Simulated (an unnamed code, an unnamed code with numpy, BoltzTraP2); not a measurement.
# Strain and the band edges of AlBAs2 (invented, CuAu-ordered zincblende type), part 2 of 2

Aim: how do the band edges of AlBAs2 (invented, CuAu-ordered zincblende type) move and split under small strains? The cell was relaxed beforehand at this level; its volume lies 0.7 % over that of the starting entry.

unnamed code; DFT LDA, scalar-relativistic, plane waves, PAW.

So far. Step 5 (Strained cell: uniform, -0.5 %): The pressure is 1.56 GPa.

**9. Strained cell: along z, -0.5 %**

The same strain reversed: the difference of the two runs gives the linear term.

The cell differs from the one that the last finished run ended in (c 5.405 → 5.352 Å).

The input, input.yaml:

```yaml
crystal:
  lattice:
    - [3.6115566226, 0.0, 0.0]
    - [0.0, 3.6115566226, 0.0]
    - [0.0, 0.0, 5.3515699435]
  atoms:
    - { symbol: B, position: [0.0, 0.0, 0.0] }
    - { symbol: Al, position: [0.5, 0.5, 0.5] }
    - { symbol: As, position: [0.0, 0.5, 0.2106232952] }
    - { symbol: As, position: [0.5, 0.0, 0.7893767048] }
kpoints:
  mp_grid: { grid: [8, 8, 6] }
hamiltonian:
  xc: lda
scf:
  occupations: { method: gaussian, width: 0.01 }
  n_extra_bands: 8
output:
  forces: true
  stress: true
  eigenvalues: true
  eigenstates:
    kpoints:
      - [-0.423005554, -0.423005554, 0.0]
      - [-0.423005554, 0.423005554, 0.0]
      - [0.0, 0.0, 0.0]
      - [0.0, 0.5, 0.5]
      - [0.5, 0.0, 0.5]
      - [0.0, 0.0, 0.0]
  write_potential: true
  volumetric_format: npy
relax:
  adjacent_minimum: "off"
  f_tol: 0.002
  max_steps: 30
```

Started as:

```console
$ dft run input.yaml --threads 2 --pin off --max-ram 5120MiB --backend cpu --events-out ev --progress --plain --runs-dir out
```

Numbers of over 12 decimals in the logs are rounded to 6 here.

Output:

```text
[...]
Crystal: 4 atoms, lattice volume = 69.802 Å³
Basis set: ecut = 420 eV, 1377 PW (Γ)
Bands: 26, of which v1, the nominal top of the filled ones, is band 18 counted from 1 (17 counted from 0)
Symmetry: 8 space group operations
[...]
k-points: 60 of 384 (time reversal used)
[...]
k-point 59: bands = [... 14 lower, 4.1381, 4.1955, 4.5190, 4.5190, 12.7669, 12.7669, 12.8633, 14.3115, ... 4 higher]
--- Relaxed structure (2 steps of the walk, 2 accepted, 0 SCFs on fresh bases) ---
  F+E_penalty+E_count = -10210.12254220 eV   max|allowed force component| = 1.456e-4 eV/Å
  atoms:
    - { symbol: B, position: [0, 0.0, 0.0] }
    - { symbol: Al, position: [0.5, 0.5, 0.5] }
    - { symbol: As, position: [0, 0.5, 0.210651] }
    - { symbol: As, position: [0.5, 0.0, 0.789349] }
[key lines of the parts left out:]
SCF converged after 7 iterations
Free energy (F): -10210.122542 eV
Fermi energy:    9.231103 eV
P = ⅓ Tr σ = 0.5562 GPa (5.562 kbar)
```

Elapsed: 10 s, on 2 threads of Arm Neoverse V2, shared host; peak memory 0.41 GiB; 21 s of CPU time.

From the run's Fermi level; bands 1 to 18 are filled. Levels at the listed points:

```csv
k1,k2,k3,band 16 (eV),band 17 (eV),band 18 (eV),band 19 (eV),band 20 (eV),band 21 (eV)
-0.423,-0.423,0,-4.275,-3.834,-3.22,0.2892,0.9524,1.201
-0.423,0.423,0,-4.275,-3.834,-3.22,0.2892,0.9524,1.201
0,0,0,-0.7831,-0.2622,-0.2622,0.262,0.5291,2.869
0,0.5,0.5,-2.16,-2.083,-0.9023,0.4708,2.045,3.01
0.5,0,0.5,-2.16,-2.083,-0.9023,0.4708,2.045,3.01
0,0,0,-0.7831,-0.2622,-0.2622,0.262,0.5291,2.869
```

**10. Deformation potentials**

Levels of different cells share no zero. Differences between bands need none; single edges are taken against the potential at the nuclei and a deep semicore band.

This step: DFT LDA, scalar-relativistic, plane waves, PAW (unnamed code with numpy post-processing).

Numbers from this step:

| Property | Result |
| --- | --- |
| modulus for uniform scaling (Voigt) | 100.8 GPa |
| conduction volume potential | 0.906 eV, from the deepest semicore band |
| valence volume potential | -1.468 eV, from the deepest semicore band |
| longitudinal constants | 195.1, 195.1, 197.7 GPa, along x, y and z of the run's Cartesian frame, ions relaxed |
| effective acoustic potentials | 2.19, 4.69 eV, electrons and holes, as the scattering model takes them: the volume part, with a shear part where a uniaxial potential or b and d were obtained; below cubic symmetry the r.m.s. over the strain directions that were run, each counted once |
| bulk modulus | 99.8 GPa |
| volume deformation potential of the gap | 2.373 eV, dE_gap/dlnV |
| pressure coefficient of the gap | -30.6 meV/GPa |

Central differences at +-0.005; hydro per unit volume strain; mean over a degenerate set; potential at the nuclei: smooth potential under a Gaussian of 0.2 Å, mean over atoms; neither reference gives absolute potentials. Deformation, by row:

```csv
strain,band,point,kx (Å⁻¹),ky (Å⁻¹),kz (Å⁻¹),"dE/d(strain), from the electrostatic potential at the nuclei (eV)",the same from the deepest semicore band (eV),lowest branch less the mean (eV),highest branch less the mean (eV)
hydro,conduction,Γ-M 0.85,-0.736,-0.736,0,2.035,0.906,-,-
hydro,conduction,Γ,0,0,0,1.805,0.675,-,-
hydro,conduction,R,0,-0.87,-0.584,-2.645,-3.775,-,-
hydro,valence,Γ,0,0,0,-0.338,-1.468,0,0
xx,conduction,Γ-M 0.85,-0.736,-0.736,0,3.443,2.38,-,-
xx,conduction,Γ,0,0,0,-1.061,-2.124,-,-
xx,conduction,R,0,-0.87,-0.584,-8.067,-9.13,-,-
xx,conduction,R,-0.87,0,-0.584,2.904,1.841,-,-
xx,valence,Γ,0,0,0,-1.99,-3.052,-5.61,5.61
zz,conduction,Γ-M 0.85,-0.736,-0.736,0,-0.755,-1.983,-,-
zz,conduction,Γ,0,0,0,7.426,6.198,-,-
zz,conduction,R,0,-0.87,-0.584,-2.766,-3.993,-,-
zz,valence,Γ,0,0,0,3.025,1.797,0,0
```

One per cent more volume, by uniform scaling, moves the gap of 0.53 eV by +24 meV.

**11. Outcome**

- modulus for uniform scaling (Voigt): 100.8 GPa
- conduction volume potential: 0.906 eV, from the deepest semicore band
- valence volume potential: -1.468 eV, from the deepest semicore band
- longitudinal constants: 195.1, 195.1, 197.7 GPa, along x, y and z of the run's Cartesian frame, ions relaxed
- effective acoustic potentials: 2.19, 4.69 eV, electrons and holes, as the scattering model takes them: the volume part, with a shear part where a uniaxial potential or b and d were obtained; below cubic symmetry the r.m.s. over the strain directions that were run, each counted once
- bulk modulus: 99.8 GPa
- volume deformation potential of the gap: 2.373 eV, dE_gap/dlnV
- pressure coefficient of the gap: -30.6 meV/GPa

What this shows: The gap changes by 2.37 eV per unit of uniform volume strain, and by -31 meV per GPa of hydrostatic pressure. Uniform shrinking of the cell narrows the gap. Pressure strains the axes unevenly, so the pressure coefficient follows from the strain along each axis and is not the volume potential over the bulk modulus. Differences between bands need no reference. Shifts of a single edge depend on the reference, and neither one used here is absolute. Spin–orbit coupling is left out, which can shift and split bands of the heavier elements. The structure was built on a prototype and is not known to exist; its stability against other structures was not tested. Below cubic symmetry pressure strains the axes unequally, so the pressure coefficient is built from the potentials along the axes and differs from −a/B.

[Launcher and loader lines and one remark on files are left out of these logs.]

[Logs are printed without paths, hosts, clocks, repeated set-up lines and the standing remarks that a program may print on its own settings, such as how far it seeks lower states.]

[Hosts, paths, dates, database ids (printed as entryN), source tags and the programs' standing remarks are cut or masked in the printed files.]
